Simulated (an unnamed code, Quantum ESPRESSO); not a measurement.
# Ag (Fm-3m): electron–phonon coupling with Quantum ESPRESSO, part 3 of 4

Each step names its level of theory.

So far, highest frequency, solved or plainly interpolated (cm⁻¹): step 4 (second program, linear response: Fermi–Dirac smearing of …) 138. The relaxed cell has a = 4.151 Å (conventional setting).

## (5) Deformation potentials: PseudoDojo files, cutoff 1115.67 eV, Fermi–Dirac smearing of 0.1 eV

The exported deformation potentials allow the same Gaussian double-delta sums that other programs print.

This step: DFT PBE, scalar-relativistic, plane waves, PseudoDojo norm-conserving pseudopotentials (unnamed code).

File input.yaml:

```yaml
crystal:
  lattice:
    - [0.0, 2.0756898286, 2.0756898286]
    - [2.0756898286, 0.0, 2.0756898286]
    - [2.0756898286, 2.0756898286, 0.0]
  atoms:
    - { symbol: Ag, position: [0.0, 0.0, 0.0] }
kpoints:
  mp_grid: { grid: [10, 10, 10] }
hamiltonian:
  xc: pbe
  pseudopotentials: { kind: nc, accuracy: standard }
scf:
  occupations: { method: fermi_dirac, width: 0.1 }
  n_extra_bands: 10
output:
  eigenvalues: true
basis:
  ecutwfc: 1115.667
phonons:
  method: dfpt
  qmesh: [2, 2, 2]
  temperatures: { t_max: 1000, t_step: 50 }
  qpath:
    path:
      - [[0.0, 0.0, 0.0], [0.5, 0.0, 0.5], [0.625, 0.25, 0.625]]
      - [[0.375, 0.375, 0.75], [0.0, 0.0, 0.0], [0.5, 0.5, 0.5], [0.5, 0.25, 0.75], [0.5, 0.0, 0.5]]
    npoints: 10
  electron_phonon_deformation_potentials: { window_half_width: 2.5 }
```

On the command line:

```console
$ dft run input.yaml --threads 4 --pin off --max-ram 12288MiB --backend cpu --events-out ev --progress --plain --runs-dir out
```

Numbers of over 12 decimals in the logs are rounded to 6 here.

The program printed:

```text
[...]
Crystal: 1 atoms, lattice volume = 17.886 Å³
Basis set: ecut = 1115.667 eV, 1459 PW (Γ), exchange–correlation on 64×64×64 points (8 copies of the dense FFT grid, shifted against one another)
Bands: 20, of which v1, the nominal top of the filled ones, is band 10 counted from 1 (9 counted from 0)
Symmetry: 48 space group operations
k-points: 47 of 1000
[...]
SCF iter   1: F=—  HF=-4218.500134 eV  |F-HF|=—  |Δ(HF+E_count)|=         —  Δρ=6.62e-2  dr2=8.12e-1  ethr=3.10e-3  ⟨swp⟩=5.7  Hψ=5336  notcnv=0  defer=62
[...]
SCF iter   8: F=-4218.277368 eV  HF=-4218.277368 eV  |F-HF|=9.09e-13  |Δ(HF+E_count)|=  3.64e-12  Δρ=2.47e-8  dr2=5.40e-14  ethr=1.00e-12  ⟨swp⟩=13.3  Hψ=6271  notcnv=0
SCF 1 converged in 8 iterations: F = -4218.277368 eV  dr2 = 5.40e-14
NSCF: frozen V_eff on 47 k-points
WARN: eigensolver did not converge in 3 slots of this pass, the one above among them; of largest residual over every band (k=44): 1 band(s) unlocked (lowest unlocked band 19, counted from 0; max residual 7.57e-4 eV among the unlocked bands, 7.57e-4 eV over every band); of lowest unlocked band (k=17): band 19
[...]
DFPT response loops at q = (0, 0, 0) (fractional): preconditioner auto → Kerker (q_TF=auto, 2.756 Å⁻¹) (partly filled bands, converged f_vac=0.000); β = 1.00, the filter's whole step (`scf.mixing.beta` (0.50) is not read by the response loops under this deck's `scf.mixing.preconditioner`; to damp them name `kerker` or `kerker_dos`, under which they read `scf.mixing.beta`, and type it under 1.00, their step now; both keys bind the ground state too); Anderson in place of MSR1; while a model of the screening serves, it and β = 1 on shorter waves in the place of filter and β
[...]
SCF converged after 8 iterations
Free energy (F): -4218.277368 eV
[...]
Internal energy: -4218.264953 eV  (E = F + TS)
E sigma→0 (E₀):  -4218.271160 eV
Entropy (-TS):   -0.012415 eV (-12.415 meV/atom)
Fermi energy:    16.299525 eV
[...]
--- Band table (eV; the first three rows and the last of 47) ---
  k-point 0: bands = [... 6 lower, 11.7582, 11.7582, 12.7125, 12.7125, 32.4387, 35.6933, 35.6933, 35.6933, ... 6 higher]
  k-point 1: bands = [... 6 lower, 11.8336, 11.8336, 12.6878, 12.6878, 32.1900, 33.7238, 35.7284, 35.7284, ... 6 higher]
  k-point 2: bands = [... 6 lower, 11.9474, 11.9474, 12.7228, 12.7228, 29.0794, 33.1519, 35.6430, 35.6430, ... 6 higher]
  k-point 46: bands = [... 6 lower, 11.9877, 12.8159, 13.6393, 20.9812, 22.9879, 23.3611, 24.5131, 37.0298, ... 6 higher]
--- Phonons (Γ-DFPT): 1 representative perturbation + reference (Σ response iterations 2) ---
  ASR residual: 8.045e-5 → 0.000e0 eV/Å²; symmetrization residual: 4.066e-20 eV/Å²
  ASR residual per site (eV/Å²): 8.05e-5
  Γ frequencies (cm⁻¹): 0.00 0.00 0.00
--- Phonons (arbitrary-q DFPT): 3 irreducible q on the 2×2×2 mesh ---
  q = [0.0000, 0.0000, 0.0000] (star 1, of the zone-centre solve; hermiticity 2.98e-24, symmetrization 5.05e-16): -0.00 -0.00 -0.00
  q = [0.0000, 0.0000, -0.5000] (star 4, 1 solved perturbation in 226 linear systems a pass and spin channel, the states on 116 of 1000 k-point pairs; hermiticity 4.96e-14, symmetrization 7.96e-13): 70.41 70.41 159.29
  q = [0.0000, -0.5000, -0.5000] (star 3, 2 solved perturbations in 204 linear systems a pass and spin channel, the states on 102 of 1000 k-point pairs; hermiticity 1.37e-13, symmetrization 3.70e-13): 104.23 104.23 155.04
  sum rule: each row above includes the acoustic sum rule's correction from the zone centre's row sums; it moved no ω² by more than (0.45 cm⁻¹)²
  mesh force constants: q→R imaginary residual 0.00e0; ASR residual 8.045e-5 → 0.000e0 eV/Å²; symmetrization residual 3.553e-15 eV/Å²
  interpolated dispersion: 62 rows × 3 modes
  density of states and harmonic sums: on the 26×26×26 q-mesh, interpolated from the force constants of a 2×2×2 supercell (no non-analytic term)
  largest difference from the sums on the solved wave vectors: F 7.57e-2 eV, S 1.08e-4 and C_V 3.23e-5 eV/K
  zero-point energy: 0.019167 eV/cell   skipped modes (ω ≤ 0): 3   left out of the sums: 5.69e-5 of the cell's modes: C_V's classical limit lies that fraction below 3 k_B per atom; for a crystal, a wire or a layer, F and S can be off by more, and a phonons.interpolated_qmesh denser along its periods is the remedy for the sampling
Electron–phonon deformation potentials of 2 wavevectors written to <dir>
```

Wall time 9.6 s (4 threads of Intel Xeon Platinum 8375C at 2.90GHz (Ice Lake), shared host); peak memory 1.7 GiB; 34 s of CPU time.

This step gave:

- zero point energy: 0.01917 eV/cell
- share of imaginary modes in the plain interpolation between solved wavevectors: 0
- highest frequency, solved or plainly interpolated: 159.3 cm⁻¹
- Debye temperature (second moment): 200 K

Allen's double-delta sum on the run's k mesh, delta = exp(-(x/sigma)^2)/(sigma sqrt(pi)); at the zone centre the sum is no linewidth. Double-delta sums:

| q1 | q2 | q3 | star | mode | omega (meV) | lambda_q, sigma 0.05 eV | lambda_q, sigma 0.1 eV | lambda_q, sigma 0.2 eV | lambda_q, sigma 0.3 eV | lambda_q, sigma 0.4 eV | half width at sigma 0.2 (meV) | <D²> at sigma 0.2 ((eV/Å)²) | nesting at sigma 0.2 (1/eV²) |
| --- | --- | --- | --- | --- | --- | --- | --- | --- | --- | --- | --- | --- | --- |
| 0 | 0 | -0.5 | 4 | 1 | 8.73 | 6.84e-48 | 2.23e-10 | 0.002314 | 0.009956 | 0.0127 | 9.95e-5 | 0.7209 | 0.001134 |
| 0 | 0 | -0.5 | 4 | 2 | 8.73 | 6.84e-48 | 2.23e-10 | 0.002314 | 0.009956 | 0.0127 | 9.95e-5 | 0.7209 | 0.001134 |
| 0 | 0 | -0.5 | 4 | 3 | 19.75 | 1.11e-47 | 3.60e-10 | 0.00374 | 0.01609 | 0.02055 | 8.23e-4 | 5.964 | 0.001134 |
| 0 | -0.5 | -0.5 | 3 | 1 | 12.92 | 0.08901 | 0.0435 | 0.02987 | 0.02958 | 0.02835 | 0.002815 | 0.235 | 0.09837 |
| 0 | -0.5 | -0.5 | 3 | 2 | 12.92 | 0.08901 | 0.0435 | 0.02987 | 0.02958 | 0.02835 | 0.002815 | 0.235 | 0.09837 |
| 0 | -0.5 | -0.5 | 3 | 3 | 19.22 | 8.61e-30 | 3.44e-13 | 8.60e-4 | 0.009449 | 0.01842 | 1.79e-4 | 0.01497 | 0.09837 |

Mean over the q mesh without its centre; few wavevectors enter, so none of the widths can be taken as converged. Coupling constant λ, lambda against Gaussian width:

| Gaussian width (eV) | coupling constant λ, lambda |
| --- | --- |
| 0.050 | 0.0763 |
| 0.100 | 0.0373 |
| 0.200 | 0.0308 |
| 0.300 | 0.0500 |
| 0.400 | 0.0585 |

Among the solved wavevectors the lowest mode, translations apart, is 70.4 cm⁻¹, so these are real on this k mesh.

## (6) Second program, ground state

ph.x needs a tightly converged ground state on the same k mesh; the cell is that of the step before.

This step: DFT PBE, scalar-relativistic, plane waves, PseudoDojo 0.4.1 norm-conserving pseudopotentials (Quantum ESPRESSO 7.5).

File pw.in:

```
&control
   calculation = 'scf'
   prefix = 'x'
   outdir = './tmp'
   pseudo_dir = './pseudo'
   tprnfor = .true.
   tstress = .true.
/
&system
   ibrav = 0
   nat = 1
   ntyp = 1
   ecutwfc = 82.0
   ecutrho = 328.0
   occupations = 'smearing'
   smearing = 'fd'
   degauss = 0.00734986
   nbnd = 17
/
&electrons
   conv_thr = 1.0d-11
   mixing_beta = 0.5
/
ATOMIC_SPECIES
 Ag    107.8682  Ag.upf
CELL_PARAMETERS angstrom
     0.000000000    2.075689829    2.075689829
     2.075689829    0.000000000    2.075689829
     2.075689829    2.075689829    0.000000000
ATOMIC_POSITIONS crystal
 Ag     0.000000000   0.000000000   0.000000000
K_POINTS automatic
 10 10 10 0 0 0
```

On the command line:

```console
$ OMP_NUM_THREADS=1 mpirun -n 4 pw.x -nk 4 -in pw.in > pw.x.log
```

The program printed:

```text
[banner, memory and clock lines left out]
Program PWSCF v.7.5

     Message from routine setup:
     using ibrav=0 with symmetry is DISCOURAGED, use correct ibrav instead

     G-vector sticks info

     bravais-lattice index     =            0
     lattice parameter (alat)  =       5.5472  a.u.
     unit-cell volume          =     120.7019 (a.u.)^3
     number of atoms/cell      =            1
     number of atomic types    =            1
     number of electrons       =        19.00
     number of Kohn-Sham states=           17
     kinetic-energy cutoff     =      82.0000  Ry
     charge density cutoff     =     328.0000  Ry
     scf convergence threshold =      1.0E-11
     mixing beta               =       0.5000
     number of iterations used =            8  plain     mixing
     Exchange-correlation= PBE
                           (   1   4   3   4   0   0   0)

     celldm(1)=   5.547232  celldm(2)=   0.000000  celldm(3)=   0.000000
     celldm(4)=   0.000000  celldm(5)=   0.000000  celldm(6)=   0.000000

     crystal axes: (cart. coord. in units of alat)
               a(1) = (   0.000000   0.707107   0.707107 )
               a(2) = (   0.707107   0.000000   0.707107 )
               a(3) = (   0.707107   0.707107   0.000000 )

     reciprocal axes: (cart. coord. in units 2 pi/alat)
               b(1) = ( -0.707107  0.707107  0.707107 )
               b(2) = (  0.707107 -0.707107  0.707107 )
               b(3) = (  0.707107  0.707107 -0.707107 )

     PseudoPot. # 1 for Ag read from file:
     ./pseudo/Ag.upf
     Pseudo is Norm-conserving + core correction, Zval = 19.0
     Using radial grid of 1538 points,  6 beta functions with:
                l(1) =   0
                l(2) =   0
                l(3) =   1
                l(4) =   1
                l(5) =   2
                l(6) =   2

     atomic species   valence    mass     pseudopotential
     Ag               19.00   107.86820     Ag( 1.00)

     48 Sym. Ops., with inversion, found

   Cartesian axes

     site n.     atom                  positions (alat units)
         1        Ag     tau(   1) = (   0.0000000   0.0000000   0.0000000  )

     number of k points=    47  Fermi-Dirac smearing, width (Ry)=  0.0073
                       cart. coord. in units 2pi/alat
        k(    1) = (   0.0000000   0.0000000   0.0000000), wk =   0.0020000
        k(    2) = (   0.0707107   0.0707107  -0.0707107), wk =   0.0160000
        k(    3) = (   0.1414214   0.1414214  -0.1414214), wk =   0.0160000
        k(    4) = (   0.2121320   0.2121320  -0.2121320), wk =   0.0160000
        k(    5) = (   0.2828427   0.2828427  -0.2828427), wk =   0.0160000
        k(    6) = (  -0.3535534  -0.3535534   0.3535534), wk =   0.0080000
        k(    7) = (   0.1414214  -0.0000000   0.0000000), wk =   0.0120000
        k(    8) = (   0.2121320   0.0707107  -0.0707107), wk =   0.0480000
        k(    9) = (   0.2828427   0.1414214  -0.1414214), wk =   0.0480000
        k(   10) = (   0.3535534   0.2121320  -0.2121320), wk =   0.0480000
        k(   11) = (  -0.2828427  -0.4242641   0.4242641), wk =   0.0480000
        k(   12) = (  -0.2121320  -0.3535534   0.3535534), wk =   0.0480000
        k(   13) = (  -0.1414214  -0.2828427   0.2828427), wk =   0.0480000
        k(   14) = (  -0.0707107  -0.2121320   0.2121320), wk =   0.0480000
        k(   15) = (   0.0000000  -0.1414214   0.1414214), wk =   0.0240000
        k(   16) = (   0.2828427  -0.0000000   0.0000000), wk =   0.0120000
[...]
k(   40) = (   0.0000000  -0.2828427   0.4242641), wk =   0.0480000
        k(   41) = (  -0.1414214  -0.5656854   0.7071068), wk =   0.0480000
        k(   42) = (  -0.0707107  -0.4949747   0.6363961), wk =   0.0960000
        k(   43) = (  -0.0000000  -0.4242641   0.5656854), wk =   0.0480000
        k(   44) = (  -0.7071068   0.1414214   0.0000000), wk =   0.0240000
        k(   45) = (  -0.1414214  -0.4242641   0.7071068), wk =   0.0480000
        k(   46) = (  -0.0707107  -0.3535534   0.6363961), wk =   0.0480000
        k(   47) = (  -0.7071068   0.2828427   0.0000000), wk =   0.0240000

     Dense  grid:    12039 G-vectors     FFT dimensions: (  32,  32,  32)

     Initial potential from superposition of free atoms

     starting charge      18.9995, renormalised to      19.0000
     Starting wfcs are   10 randomized atomic wfcs +    7 random wfcs

     Self-consistent Calculation

     iteration #  1     ecut=    82.00 Ry     beta= 0.50
     Davidson diagonalization with overlap
     ethr =  1.00E-02,  avg # of iterations =  5.2

     Threshold (ethr) on eigenvalues was too large:
     Diagonalizing with lowered threshold

     Davidson diagonalization with overlap
     ethr =  3.14E-04,  avg # of iterations =  1.4

     total energy              =    -310.01918881 Ry
     estimated scf accuracy    <       0.05966884 Ry

     iteration #  2     ecut=    82.00 Ry     beta= 0.50
     Davidson diagonalization with overlap
     ethr =  3.14E-04,  avg # of iterations =  2.0

     total energy              =    -310.03561310 Ry
     estimated scf accuracy    <       0.01001306 Ry

     iteration #  3     ecut=    82.00 Ry     beta= 0.50
     Davidson diagonalization with overlap
     ethr =  5.27E-05,  avg # of iterations =  1.8

     total energy              =    -310.03740590 Ry
     estimated scf accuracy    <       0.00038063 Ry

     iteration #  4     ecut=    82.00 Ry     beta= 0.50
     Davidson diagonalization with overlap
     ethr =  2.00E-06,  avg # of iterations =  3.1

     total energy              =    -310.03746396 Ry
     estimated scf accuracy    <       0.00002103 Ry

     iteration #  5     ecut=    82.00 Ry     beta= 0.50
     Davidson diagonalization with overlap
     ethr =  1.11E-07,  avg # of iterations =  1.0

     total energy              =    -310.03746034 Ry
     estimated scf accuracy    <       0.00000905 Ry

     iteration #  6     ecut=    82.00 Ry     beta= 0.50
     Davidson diagonalization with overlap
     ethr =  4.76E-08,  avg # of iterations =  2.0

     total energy              =    -310.03746233 Ry
     estimated scf accuracy    <       0.00000017 Ry

     iteration #  7     ecut=    82.00 Ry     beta= 0.50
     Davidson diagonalization with overlap
     ethr =  8.79E-10,  avg # of iterations =  2.0

     total energy              =    -310.03746235 Ry
     estimated scf accuracy    <          1.8E-09 Ry

     iteration #  8     ecut=    82.00 Ry     beta= 0.50
     Davidson diagonalization with overlap
     ethr =  9.70E-12,  avg # of iterations =  2.0

     total energy              =    -310.03746235 Ry
     estimated scf accuracy    <          1.1E-09 Ry

     iteration #  9     ecut=    82.00 Ry     beta= 0.50
     Davidson diagonalization with overlap
     ethr =  5.76E-12,  avg # of iterations =  1.0

     total energy              =    -310.03746235 Ry
     estimated scf accuracy    <          2.2E-11 Ry

     iteration # 10     ecut=    82.00 Ry     beta= 0.50
     Davidson diagonalization with overlap
     ethr =  1.15E-13,  avg # of iterations =  2.0

     End of self-consistent calculation

          k = 0.0000 0.0000 0.0000 (  1459 PWs)   bands (ev):

   -75.5021 -38.9046 -38.9046 -38.9046   8.9359  11.7584  11.7584  11.7584
    12.7126  12.7126  32.4388  35.6935  35.6935  35.6935  40.3024  40.9221
    40.9221

          k = 0.0707 0.0707-0.0707 (  1471 PWs)   bands (ev):

   -75.5008 -38.9176 -38.9066 -38.9066   9.2321  11.7004  11.8337  11.8337
    12.6880  12.6880  32.1901  33.7240  35.7286  35.7286  39.6388  40.7204
    40.7204

          k = 0.1414 0.1414-0.1414 (  1504 PWs)   bands (ev):

   -75.4975 -38.9515 -38.9118 -38.9118   9.9665  11.7184  11.9476  11.9476
    12.7230  12.7230  29.0796  33.1521  35.6431  35.6431  38.7090  39.7634
    39.7634

          k = 0.2121 0.2121-0.2121 (  1507 PWs)   bands (ev):

   -75.4933 -38.9931 -38.9182 -38.9182  10.3862  11.9015  11.9015  12.6313
    12.9880  12.9880  25.2680  32.5735  35.0553  35.0553  38.8201  38.8201
    39.3959

          k = 0.2828 0.2828-0.2828 (  1504 PWs)   bands (ev):

   -75.4899 -39.0267 -38.9233 -38.9233  10.3324  11.7891  11.7891  13.3094
    13.3094  14.5624  21.7637  31.9009  34.2095  34.2095  38.4844  38.4844
    40.7861

          k =-0.3536-0.3536 0.3536 (  1502 PWs)   bands (ev):

   -75.4886 -39.0395 -38.9253 -38.9253  10.2791  11.7395  11.7395  13.4472
    13.4472  16.0925  19.7242  31.6358  33.8327  33.8327  38.4243  38.4243
    41.4621

          k = 0.1414-0.0000 0.0000 (  1483 PWs)   bands (ev):

   -75.5004 -38.9172 -38.9096 -38.9096   9.3318  11.6117  11.8986  11.8986
    12.5726  12.7768  32.4936  34.4261  34.5265  34.5265  40.8424  40.9277
    40.9277

          k = 0.2121 0.0707-0.0707 (  1504 PWs)   bands (ev):

   -75.4977 -38.9423 -38.9156 -38.9135   9.9436  11.4827  12.0316  12.0487
    12.5436  12.8573  30.5443  32.9350  33.5695  35.6434  38.1899  40.8973
    41.0198

          k = 0.2828 0.1414-0.1414 (  1505 PWs)   bands (ev):

[...]
40.6023

          k = 0.3536 0.2121-0.2121 (  1500 PWs)   bands (ev):

[...]
41.3766

          k =-0.2828-0.4243 0.4243 (  1506 PWs)   bands (ev):

[...]
42.7738

          k =-0.2121-0.3536 0.3536 (  1512 PWs)   bands (ev):

[...]
42.9224

          k =-0.1414-0.2828 0.2828 (  1517 PWs)   bands (ev):

[...]
42.6984

          k =-0.0707-0.2121 0.2121 (  1508 PWs)   bands (ev):

[...]
42.0614

          k = 0.0000-0.1414 0.1414 (  1486 PWs)   bands (ev):

[...]
41.2082

          k = 0.2828-0.0000 0.0000 (  1491 PWs)   bands (ev):

[...]
42.1747

          k = 0.3536 0.0707-0.0707 (  1508 PWs)   bands (ev):

[...]
k = 0.4243 0.1414-0.1414 (  1514 PWs)   bands (ev):

[...]
k =-0.2121-0.4950 0.4950 (  1511 PWs)   bands (ev):

[...]
k =-0.1414-0.4243 0.4243 (  1507 PWs)   bands (ev):

[...]
k =-0.0707-0.3536 0.3536 (  1519 PWs)   bands (ev):

[...]
k = 0.0000-0.2828 0.2828 (  1520 PWs)   bands (ev):

[...]
k = 0.4243 0.0000-0.0000 (  1511 PWs)   bands (ev):

[...]
k = 0.4950 0.0707-0.0707 (  1521 PWs)   bands (ev):

[...]
k =-0.1414-0.5657 0.5657 (  1512 PWs)   bands (ev):

[...]
k =-0.0707-0.4950 0.4950 (  1519 PWs)   bands (ev):

[...]
k =-0.0000-0.4243 0.4243 (  1512 PWs)   bands (ev):

[...]
k = 0.5657-0.0000 0.0000 (  1524 PWs)   bands (ev):

[...]
k =-0.0707-0.6364 0.6364 (  1524 PWs)   bands (ev):

[...]
k = 0.0000-0.5657 0.5657 (  1522 PWs)   bands (ev):

[...]
k =-0.7071 0.0000 0.0000 (  1524 PWs)   bands (ev):

[...]
k = 0.2828 0.1414 0.0000 (  1509 PWs)   bands (ev):

[...]
k = 0.3536 0.2121-0.0707 (  1514 PWs)   bands (ev):

[...]
k =-0.2828-0.4243 0.5657 (  1517 PWs)   bands (ev):

[...]
k =-0.2121-0.3536 0.4950 (  1510 PWs)   bands (ev):

[...]
k = 0.4243 0.1414-0.0000 (  1519 PWs)   bands (ev):

[...]
k =-0.2121-0.4950 0.6364 (  1517 PWs)   bands (ev):

[...]
k =-0.1414-0.4243 0.5657 (  1520 PWs)   bands (ev):

[...]
k =-0.0707-0.3536 0.4950 (  1516 PWs)   bands (ev):

[...]
k = 0.0000-0.2828 0.4243 (  1511 PWs)   bands (ev):

[...]
42.8840

          k =-0.1414-0.5657 0.7071 (  1517 PWs)   bands (ev):

[...]
47.8220

          k =-0.0707-0.4950 0.6364 (  1524 PWs)   bands (ev):

[...]
46.9208

          k =-0.0000-0.4243 0.5657 (  1524 PWs)   bands (ev):

[...]
45.5320

          k =-0.7071 0.1414 0.0000 (  1524 PWs)   bands (ev):

   -75.4841 -39.0259 -38.9642 -38.9571  10.4475  10.5605  13.0343  13.2234
    13.6389  18.9571  22.8075  25.6481  25.7805  34.2369  35.0092  44.1791
    48.7188

          k =-0.1414-0.4243 0.7071 (  1528 PWs)   bands (ev):

   -75.4852 -39.0079 -38.9775 -38.9478  11.0415  11.1681  11.7814  12.8442
    13.3935  18.5059  23.9474  24.3771  26.5259  37.1949  37.5460  41.2466
    46.2951

          k =-0.0707-0.3536 0.6364 (  1512 PWs)   bands (ev):

   -75.4845 -39.0020 -38.9885 -38.9517  11.0280  11.3899  11.6188  12.7088
    13.5231  21.0316  21.1365  24.6486  25.5604  37.1461  38.7739  41.8871
    44.0455

          k =-0.7071 0.2828 0.0000 (  1524 PWs)   bands (ev):

   -75.4841 -39.0069 -38.9833 -38.9574  10.8600  11.1113  11.9878  12.8161
    13.6394  20.9813  22.9881  23.3612  24.5133  37.0299  38.9116  40.5106
    45.1218

     the Fermi energy is    16.2997 ev

!    total energy              =    -310.03746235 Ry
     estimated scf accuracy    <          1.5E-12 Ry
     smearing contrib. (-TS)   =      -0.00091251 Ry
     internal energy E=F+TS    =    -310.03654984 Ry

     The total energy is F=E-TS. E is the sum of the following terms:
     one-electron contribution =    -125.83057446 Ry
     hartree contribution      =      73.08716328 Ry
     xc contribution           =     -46.31271634 Ry
     ewald contribution        =    -210.98042232 Ry

     convergence has been achieved in  10 iterations

     Forces acting on atoms (cartesian axes, Ry/au):

     atom    1 type  1   force =     0.00000000    0.00000000    0.00000000

     Total force =     0.000000     Total SCF correction =     0.000000

     Computing stress (Cartesian axis) and pressure

          total   stress  (Ry/bohr**3)                   (kbar)     P=       -1.20
  -0.00000817   0.00000000   0.00000000           -1.20        0.00        0.00
   0.00000000  -0.00000817   0.00000000            0.00       -1.20        0.00
   0.00000000   0.00000000  -0.00000817            0.00        0.00       -1.20

     XML data file, charge density, pseudopotentials, collected wavefunctions
```

Hardware: 4 MPI ranks.

Numbers from this step:

- pressure: -0.12 GPa

With these potentials, mesh and smearing the cell is at -0.12 GPa.

[end of part 3 of 4]

[Logs are printed without paths, hosts, clocks, repeated set-up lines and the standing remarks that a program may print on its own settings, such as how far it seeks lower states.]

[Hosts, paths, dates, database ids (printed as entryN), source tags and the programs' standing remarks are cut or masked in the printed files.]
